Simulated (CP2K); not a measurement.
# NEXAFS of 1,2-azaborine from linear-response TDDFT, part 2 of 3

Where do the core excitations of 1,2-azaborine lie (C K edge), and which settings decide that?

CP2K 2026.2; core excitations of 1,2-azaborine by linear-response TDDFT with core-valence separation.

So far. Step 2 (Relaxing the start structure): The optimisation converged. Bond lengths (Å): C1–C2 1.422, C1–C6 1.384, C2–C3 1.374, C3–N4 1.369, N4–B5 1.441, B5–C6 1.509, C–H 1.088 to 1.094, N–H 1.017, B–H 1.198.

## Step 4: GW2X correction, C K edge

Level of this step: core excitations by linear-response TDDFT with core-valence separation, all-electron GAPW, PBEh(45%), GW2X correction of the core level (CP2K).

Changed: GW2X switched on. The orbitals of the earlier run with this functional and basis are copied in, so most of the SCF is skipped.

The input, run.inp:

```
&GLOBAL
  PROJECT mol
  RUN_TYPE ENERGY
  PRINT_LEVEL LOW
  PREFERRED_DIAG_LIBRARY SCALAPACK
&END GLOBAL
&FORCE_EVAL
  &DFT
    BASIS_SET_FILE_NAME EMSL_BASIS_SETS
    POTENTIAL_FILE_NAME POTENTIAL
    AUTO_BASIS RI_XAS MEDIUM
    CHARGE 0
    &MGRID
      CUTOFF 300
      REL_CUTOFF 50
      NGRIDS 5
    &END MGRID
    &QS
      METHOD GAPW
    &END QS
    &POISSON
      PERIODIC NONE
      PSOLVER WAVELET
    &END POISSON
    &SCF
      SCF_GUESS RESTART
      EPS_SCF 1.0E-07
      MAX_SCF 60
    &END SCF
    &XC
      &XC_FUNCTIONAL
        &HYB_GGA_XC_PBEH
          _BETA 0.45
        &END HYB_GGA_XC_PBEH
      &END XC_FUNCTIONAL
      &HF
        FRACTION 0.45
        &MEMORY
          MAX_MEMORY 6000
        &END MEMORY
      &END HF
    &END XC
    &XAS_TDP
      &DONOR_STATES
        DEFINE_EXCITED BY_INDEX
        ATOM_LIST 1 2 3 6
        STATE_TYPES 1s 1s 1s 1s
        N_SEARCH 6
        LOCALIZE
      &END DONOR_STATES
      TAMM_DANCOFF T
      N_EXCITED 30
      GRID C 150 200
      &KERNEL
        RI_REGION 3
        &XC_FUNCTIONAL
          &HYB_GGA_XC_PBEH
            _BETA 0.45
          &END HYB_GGA_XC_PBEH
        &END XC_FUNCTIONAL
        &EXACT_EXCHANGE
          FRACTION 0.45
        &END EXACT_EXCHANGE
      &END KERNEL
      &GW2X
      &END GW2X
    &END XAS_TDP
    &LOCALIZE
    &END LOCALIZE
  &END DFT
  &SUBSYS
    &CELL
      ABC 14 14 14
      PERIODIC NONE
    &END CELL
    &TOPOLOGY
      &CENTER_COORDINATES
      &END CENTER_COORDINATES
    &END TOPOLOGY
    &COORD
      C     1.164787   -0.786849    0.003846
      C    -0.121846   -1.387934    0.075668
      C    -1.249585   -0.603153    0.070412
      N    -1.148473    0.760388   -0.003316
      B     0.103694    1.470367   -0.078793
      C     1.325743    0.585380   -0.072408
      H     2.034051   -1.450523    0.010315
      H    -0.229484   -2.469440    0.134589
      H    -2.251786   -1.026795    0.123045
      H    -2.032322    1.263174   -0.001873
      H     0.062937    2.666266   -0.137235
      H     2.342282    0.979119   -0.124251
    &END COORD
    &KIND C
      BASIS_SET aug-cc-pVDZ
      POTENTIAL ALL
    &END KIND
    &KIND N
      BASIS_SET aug-cc-pVDZ
      POTENTIAL ALL
    &END KIND
    &KIND B
      BASIS_SET aug-cc-pVDZ
      POTENTIAL ALL
    &END KIND
    &KIND H
      BASIS_SET aug-cc-pVDZ
      POTENTIAL ALL
    &END KIND
  &END SUBSYS
&END FORCE_EVAL
```

Command:

```console
OMP_NUM_THREADS=2 cp2k.psmp -i run.inp -o run.out
```

Numbers of over 12 decimals in the logs are rounded to 6 here.

The program printed:

```text
 [... SCF ...]
 Total energy:                                              -235.441833
 [...]
  # Start of calculations for donor state of type 1s for atom   2 of kind C
    The following localized MO(s) have been associated with the donor state(s)
    based on the overlap with the components of a minimal STO basis:
                                             Spin   MO index     overlap(sum)
                                                1          4          0.98263
    The next best overlap for spin 1 is 0.00000 for MO with index    1
    Mulliken population analysis retricted to the associated MO(s) yields:
                                                  Spin  MO index     charge
                                                     1         4      0.981
    - GW2X correction for donor MO with spin  1 and MO index    4:
                             iteration                convergence (eV)
                                     1                       11.210699
                                     2                        2.127085
                                     3                        0.029594
                                     4                        0.000005
      Final GW2X shift for this donor MO (eV):   5.735840
    Calculations done:
    First singlet XAS excitation energy (eV):                287.491512
    Ionization potentials for XPS (GW2X):                    291.615143
  # Start of calculations for donor state of type 1s for atom   3 of kind C
    The following localized MO(s) have been associated with the donor state(s)
    based on the overlap with the components of a minimal STO basis:
                                             Spin   MO index     overlap(sum)
                                                1          2          0.98441
    The next best overlap for spin 1 is 0.00000 for MO with index    1
    Mulliken population analysis retricted to the associated MO(s) yields:
                                                  Spin  MO index     charge
                                                     1         2      0.983
    - GW2X correction for donor MO with spin  1 and MO index    2:
                             iteration                convergence (eV)
[...]
Final GW2X shift for this donor MO (eV):   5.750257
    Calculations done:
    First singlet XAS excitation energy (eV):                287.700793
    Ionization potentials for XPS (GW2X):                    293.040203
  # Computing the RI 3-center Exchange integrals for batch    2(/   2) of 2 atoms of kind: C
  # Start of calculations for donor state of type 1s for atom   1 of kind C
    The following localized MO(s) have been associated with the donor state(s)
    based on the overlap with the components of a minimal STO basis:
                                             Spin   MO index     overlap(sum)
                                                1          3          0.98081
    The next best overlap for spin 1 is 0.00000 for MO with index    1
    Mulliken population analysis retricted to the associated MO(s) yields:
                                                  Spin  MO index     charge
                                                     1         3      0.979
    - GW2X correction for donor MO with spin  1 and MO index    3:
                             iteration                convergence (eV)
[...]
Final GW2X shift for this donor MO (eV):   5.837646
    Calculations done:
    First singlet XAS excitation energy (eV):                286.841729
    Ionization potentials for XPS (GW2X):                    292.112887
  # Start of calculations for donor state of type 1s for atom   6 of kind C
    The following localized MO(s) have been associated with the donor state(s)
    based on the overlap with the components of a minimal STO basis:
                                             Spin   MO index     overlap(sum)
                                                1          5          0.98521
    The next best overlap for spin 1 is 0.00000 for MO with index    1
    Mulliken population analysis retricted to the associated MO(s) yields:
                                                  Spin  MO index     charge
                                                     1         5      0.984
    - GW2X correction for donor MO with spin  1 and MO index    5:
                             iteration                convergence (eV)
[...]
3                        0.040912
                                     4                        0.000010
      Final GW2X shift for this donor MO (eV):   5.595147
    Calculations done:
    First singlet XAS excitation energy (eV):                285.943402
    Ionization potentials for XPS (GW2X):                    290.713936
  !===========================================================================!
  !     End of TDDFPT driven X-rays absorption spectroscopy calculations      !
  !===========================================================================!
 ENERGY| Total FORCE_EVAL ( QS ) energy [hartree]           -234.148152
```

Wall time 44 s (2 threads of Arm Neoverse V1, shared host); peak memory 2.4 GiB.

The closing ENERGY line (-234.148 Ha) differs from the SCF total energy (-235.442 Ha); it is printed after the GW2X step and isn't used here.

Against PBEh(45%) in aug-cc-pVDZ, the leading lines move by +5.84 eV (C1, to 286.84), +5.73 eV (C2, to 287.49), +5.75 eV (C3, to 287.70) and +5.59 eV (C6, to 285.94).

```
atom  GW2X shift (eV)  core ionisation energy (eV)  leading line (eV)  term value (eV)
  C1             5.84                       292.11             286.84             5.27
  C2             5.74                       291.62             287.49             4.13
  C3             5.75                       293.04             287.70             5.34
  C6             5.60                       290.71             285.94             4.77
```

## Step 5: Another functional, C K edge

Changed: functional from PBEh(45%) to BHandHLYP.

The input, run.inp:

```
&GLOBAL
  PROJECT mol
  RUN_TYPE ENERGY
  PRINT_LEVEL LOW
  PREFERRED_DIAG_LIBRARY SCALAPACK
&END GLOBAL
&FORCE_EVAL
  &DFT
    BASIS_SET_FILE_NAME EMSL_BASIS_SETS
    POTENTIAL_FILE_NAME POTENTIAL
    AUTO_BASIS RI_XAS MEDIUM
    CHARGE 0
    &MGRID
      CUTOFF 300
      REL_CUTOFF 50
      NGRIDS 5
    &END MGRID
    &QS
      METHOD GAPW
    &END QS
    &POISSON
      PERIODIC NONE
      PSOLVER WAVELET
    &END POISSON
    &SCF
      SCF_GUESS ATOMIC
      EPS_SCF 1.0E-07
      MAX_SCF 60
    &END SCF
    &XC
      &XC_FUNCTIONAL
        &HYB_GGA_XC_BHANDHLYP
        &END HYB_GGA_XC_BHANDHLYP
      &END XC_FUNCTIONAL
      &HF
        FRACTION 0.5
        &MEMORY
          MAX_MEMORY 6000
        &END MEMORY
      &END HF
    &END XC
    &XAS_TDP
      &DONOR_STATES
        DEFINE_EXCITED BY_INDEX
        ATOM_LIST 1 2 3 6
        STATE_TYPES 1s 1s 1s 1s
        N_SEARCH 6
        LOCALIZE
      &END DONOR_STATES
      TAMM_DANCOFF T
      N_EXCITED 30
      GRID C 150 200
      &KERNEL
        RI_REGION 3
        &XC_FUNCTIONAL
          &HYB_GGA_XC_BHANDHLYP
          &END HYB_GGA_XC_BHANDHLYP
        &END XC_FUNCTIONAL
        &EXACT_EXCHANGE
          FRACTION 0.5
        &END EXACT_EXCHANGE
      &END KERNEL
    &END XAS_TDP
    &LOCALIZE
    &END LOCALIZE
  &END DFT
  &SUBSYS
    &CELL
      ABC 14 14 14
      PERIODIC NONE
    &END CELL
    &TOPOLOGY
      &CENTER_COORDINATES
      &END CENTER_COORDINATES
    &END TOPOLOGY
    &COORD
      C     1.164787   -0.786849    0.003846
      C    -0.121846   -1.387934    0.075668
      C    -1.249585   -0.603153    0.070412
      N    -1.148473    0.760388   -0.003316
      B     0.103694    1.470367   -0.078793
      C     1.325743    0.585380   -0.072408
      H     2.034051   -1.450523    0.010315
      H    -0.229484   -2.469440    0.134589
      H    -2.251786   -1.026795    0.123045
      H    -2.032322    1.263174   -0.001873
      H     0.062937    2.666266   -0.137235
      H     2.342282    0.979119   -0.124251
    &END COORD
    &KIND C
      BASIS_SET aug-cc-pVDZ
      POTENTIAL ALL
    &END KIND
    &KIND N
      BASIS_SET aug-cc-pVDZ
      POTENTIAL ALL
    &END KIND
    &KIND B
      BASIS_SET aug-cc-pVDZ
      POTENTIAL ALL
    &END KIND
    &KIND H
      BASIS_SET aug-cc-pVDZ
      POTENTIAL ALL
    &END KIND
  &END SUBSYS
&END FORCE_EVAL
```

The program printed:

```text
 [... SCF ...]
 Total energy:                                              -235.559156
 [...]
  # Start of calculations for donor state of type 1s for atom   2 of kind C
    The following localized MO(s) have been associated with the donor state(s)
    based on the overlap with the components of a minimal STO basis:
                                             Spin   MO index     overlap(sum)
                                                1          4          0.98214
[...]
Mulliken population analysis retricted to the associated MO(s) yields:
                                                  Spin  MO index     charge
                                                     1         5      0.984
    Calculations done:
    First singlet XAS excitation energy (eV):                282.420674
  !===========================================================================!
  !     End of TDDFPT driven X-rays absorption spectroscopy calculations      !
  !===========================================================================!
 ENERGY| Total FORCE_EVAL ( QS ) energy [hartree]           -235.559156
```

The job ended after 1.9 min (2 threads; peak memory 2.3 GiB).

Against PBEh(45%) in aug-cc-pVDZ, the leading lines move by +2.12 eV (C1, to 283.12), +2.14 eV (C2, to 283.90), +2.10 eV (C3, to 284.05) and +2.07 eV (C6, to 282.42); the strength of C1's goes from 0.0530 to 0.0573. The next line of C1 over the strength cut lies 3.35 eV higher, against 3.07.

## Step 6: Another basis, C K edge

Changed: basis from aug-cc-pVDZ to pc-1.

The input, run.inp:

```
&GLOBAL
  PROJECT mol
  RUN_TYPE ENERGY
  PRINT_LEVEL LOW
  PREFERRED_DIAG_LIBRARY SCALAPACK
&END GLOBAL
&FORCE_EVAL
  &DFT
    BASIS_SET_FILE_NAME EMSL_BASIS_SETS
    POTENTIAL_FILE_NAME POTENTIAL
    AUTO_BASIS RI_XAS MEDIUM
    CHARGE 0
    &MGRID
      CUTOFF 300
      REL_CUTOFF 50
      NGRIDS 5
    &END MGRID
    &QS
      METHOD GAPW
    &END QS
    &POISSON
      PERIODIC NONE
      PSOLVER WAVELET
    &END POISSON
    &SCF
      SCF_GUESS ATOMIC
      EPS_SCF 1.0E-07
      MAX_SCF 60
    &END SCF
    &XC
      &XC_FUNCTIONAL
        &HYB_GGA_XC_PBEH
          _BETA 0.45
        &END HYB_GGA_XC_PBEH
      &END XC_FUNCTIONAL
      &HF
        FRACTION 0.45
        &MEMORY
          MAX_MEMORY 6000
        &END MEMORY
      &END HF
    &END XC
    &XAS_TDP
      &DONOR_STATES
        DEFINE_EXCITED BY_INDEX
        ATOM_LIST 1 2 3 6
        STATE_TYPES 1s 1s 1s 1s
        N_SEARCH 6
        LOCALIZE
      &END DONOR_STATES
      TAMM_DANCOFF T
      N_EXCITED 30
      GRID C 150 200
      &KERNEL
        RI_REGION 3
        &XC_FUNCTIONAL
          &HYB_GGA_XC_PBEH
            _BETA 0.45
          &END HYB_GGA_XC_PBEH
        &END XC_FUNCTIONAL
        &EXACT_EXCHANGE
          FRACTION 0.45
        &END EXACT_EXCHANGE
      &END KERNEL
    &END XAS_TDP
    &LOCALIZE
    &END LOCALIZE
  &END DFT
  &SUBSYS
    &CELL
      ABC 14 14 14
      PERIODIC NONE
    &END CELL
    &TOPOLOGY
      &CENTER_COORDINATES
      &END CENTER_COORDINATES
    &END TOPOLOGY
    &COORD
      C     1.164787   -0.786849    0.003846
      C    -0.121846   -1.387934    0.075668
      C    -1.249585   -0.603153    0.070412
      N    -1.148473    0.760388   -0.003316
      B     0.103694    1.470367   -0.078793
      C     1.325743    0.585380   -0.072408
      H     2.034051   -1.450523    0.010315
      H    -0.229484   -2.469440    0.134589
      H    -2.251786   -1.026795    0.123045
      H    -2.032322    1.263174   -0.001873
      H     0.062937    2.666266   -0.137235
      H     2.342282    0.979119   -0.124251
    &END COORD
    &KIND C
      BASIS_SET pc-1
      POTENTIAL ALL
    &END KIND
    &KIND N
      BASIS_SET pc-1
      POTENTIAL ALL
    &END KIND
    &KIND B
      BASIS_SET pc-1
      POTENTIAL ALL
    &END KIND
    &KIND H
      BASIS_SET pc-1
      POTENTIAL ALL
    &END KIND
  &END SUBSYS
&END FORCE_EVAL
```

The program printed:

```text
 [... SCF ...]
 Total energy:                                              -235.365286
 [...]
  # Start of calculations for donor state of type 1s for atom   2 of kind C
    The following localized MO(s) have been associated with the donor state(s)
    based on the overlap with the components of a minimal STO basis:
                                             Spin   MO index     overlap(sum)
                                                1          4          0.99731
[...]
Mulliken population analysis retricted to the associated MO(s) yields:
                                                  Spin  MO index     charge
                                                     1         5      0.998
    Calculations done:
    First singlet XAS excitation energy (eV):                280.003421
  !===========================================================================!
  !     End of TDDFPT driven X-rays absorption spectroscopy calculations      !
  !===========================================================================!
 ENERGY| Total FORCE_EVAL ( QS ) energy [hartree]           -235.365286
```

The job ended after 60 s (2 threads; peak memory 1.6 GiB).

Against PBEh(45%) in aug-cc-pVDZ, the leading lines move by -0.32 eV (C1, to 280.68), -0.33 eV (C2, to 281.43), -0.30 eV (C3, to 281.65) and -0.35 eV (C6, to 280.00); the strength of C1's goes from 0.0530 to 0.0560. The next line of C1 over the strength cut lies 3.13 eV higher, against 3.07.

```
                     atom  energy (eV)  states  strength, one atom
 C1 (bonded to 2 C and H)       280.68       1              0.0560
                                283.81       1              0.0031
                                284.82       1              0.0192
                                286.30       1              0.0066
 C2 (bonded to 2 C and H)       281.43       1              0.0403
                                282.48       1              0.0117
                                284.27       1              0.0178
                                285.84       1              0.0052
C3 (bonded to C, N and H)       281.65       1              0.0595
                                284.96       1              0.0018
                                285.23       1              0.0221
                                287.25       1              0.0054
C6 (bonded to B, C and H)       280.00       1              0.0436
                                282.52       1              0.0068
                                284.04       1              0.0151
                                285.14       1              0.0066
```

## Step 7: Scalar relativity, C K edge

Changed: relativity from none to ZORA.

The input, run.inp:

```
&GLOBAL
  PROJECT mol
  RUN_TYPE ENERGY
  PRINT_LEVEL LOW
  PREFERRED_DIAG_LIBRARY SCALAPACK
&END GLOBAL
&FORCE_EVAL
  &DFT
    BASIS_SET_FILE_NAME EMSL_BASIS_SETS
    POTENTIAL_FILE_NAME POTENTIAL
    AUTO_BASIS RI_XAS MEDIUM
    CHARGE 0
    &MGRID
      CUTOFF 300
      REL_CUTOFF 50
      NGRIDS 5
    &END MGRID
    &QS
      METHOD GAPW
    &END QS
    &POISSON
      PERIODIC NONE
      PSOLVER WAVELET
    &END POISSON
    &SCF
      SCF_GUESS ATOMIC
      EPS_SCF 1.0E-07
      MAX_SCF 60
    &END SCF
    &RELATIVISTIC
      METHOD ZORA
      ZORA_TYPE MP
      TRANSFORMATION ATOM
    &END RELATIVISTIC
    &XC
      &XC_FUNCTIONAL
        &HYB_GGA_XC_PBEH
          _BETA 0.45
        &END HYB_GGA_XC_PBEH
      &END XC_FUNCTIONAL
      &HF
        FRACTION 0.45
        &MEMORY
          MAX_MEMORY 6000
        &END MEMORY
      &END HF
    &END XC
    &XAS_TDP
      &DONOR_STATES
        DEFINE_EXCITED BY_INDEX
        ATOM_LIST 1 2 3 6
        STATE_TYPES 1s 1s 1s 1s
        N_SEARCH 6
        LOCALIZE
      &END DONOR_STATES
      TAMM_DANCOFF T
      N_EXCITED 30
      GRID C 150 200
      &KERNEL
        RI_REGION 3
        &XC_FUNCTIONAL
          &HYB_GGA_XC_PBEH
            _BETA 0.45
          &END HYB_GGA_XC_PBEH
        &END XC_FUNCTIONAL
        &EXACT_EXCHANGE
          FRACTION 0.45
        &END EXACT_EXCHANGE
      &END KERNEL
    &END XAS_TDP
    &LOCALIZE
    &END LOCALIZE
  &END DFT
  &SUBSYS
    &CELL
      ABC 14 14 14
      PERIODIC NONE
    &END CELL
    &TOPOLOGY
      &CENTER_COORDINATES
      &END CENTER_COORDINATES
    &END TOPOLOGY
    &COORD
      C     1.164787   -0.786849    0.003846
      C    -0.121846   -1.387934    0.075668
      C    -1.249585   -0.603153    0.070412
      N    -1.148473    0.760388   -0.003316
      B     0.103694    1.470367   -0.078793
      C     1.325743    0.585380   -0.072408
      H     2.034051   -1.450523    0.010315
      H    -0.229484   -2.469440    0.134589
      H    -2.251786   -1.026795    0.123045
      H    -2.032322    1.263174   -0.001873
      H     0.062937    2.666266   -0.137235
      H     2.342282    0.979119   -0.124251
    &END COORD
    &KIND C
      BASIS_SET aug-cc-pVDZ
      POTENTIAL ALL
    &END KIND
    &KIND N
      BASIS_SET aug-cc-pVDZ
      POTENTIAL ALL
    &END KIND
    &KIND B
      BASIS_SET aug-cc-pVDZ
      POTENTIAL ALL
    &END KIND
    &KIND H
      BASIS_SET aug-cc-pVDZ
      POTENTIAL ALL
    &END KIND
  &END SUBSYS
&END FORCE_EVAL
```

The program printed:

```text
 [... SCF ...]
 Total energy:                                              -235.575502
 [...]
  # Start of calculations for donor state of type 1s for atom   2 of kind C
    The following localized MO(s) have been associated with the donor state(s)
    based on the overlap with the components of a minimal STO basis:
                                             Spin   MO index     overlap(sum)
                                                1          4          0.97004
[...]
Mulliken population analysis retricted to the associated MO(s) yields:
                                                  Spin  MO index     charge
                                                     1         5      0.972
    Calculations done:
    First singlet XAS excitation energy (eV):                280.623353
  !===========================================================================!
  !     End of TDDFPT driven X-rays absorption spectroscopy calculations      !
  !===========================================================================!
 ENERGY| Total FORCE_EVAL ( QS ) energy [hartree]           -235.575502
```

Elapsed: 1.9 min, on 2 threads; peak memory 2.2 GiB; 3.3 min of CPU time.

Against PBEh(45%) in aug-cc-pVDZ, the leading lines move by +0.24 eV (C1, to 281.24), +0.24 eV (C2, to 282.00), +0.25 eV (C3, to 282.20) and +0.27 eV (C6, to 280.62).

(Continued in part 3 of 3.)

[Banner, clock and machine lines of the logs are left out without a mark of their own.]

[Logs are printed without paths, hosts, clocks, repeated set-up lines and the standing remarks that a program may print on its own settings, such as how far it seeks lower states.]

[Hosts, paths, dates, database ids (printed as entryN), source tags and the programs' standing remarks are cut or masked in the printed files.]
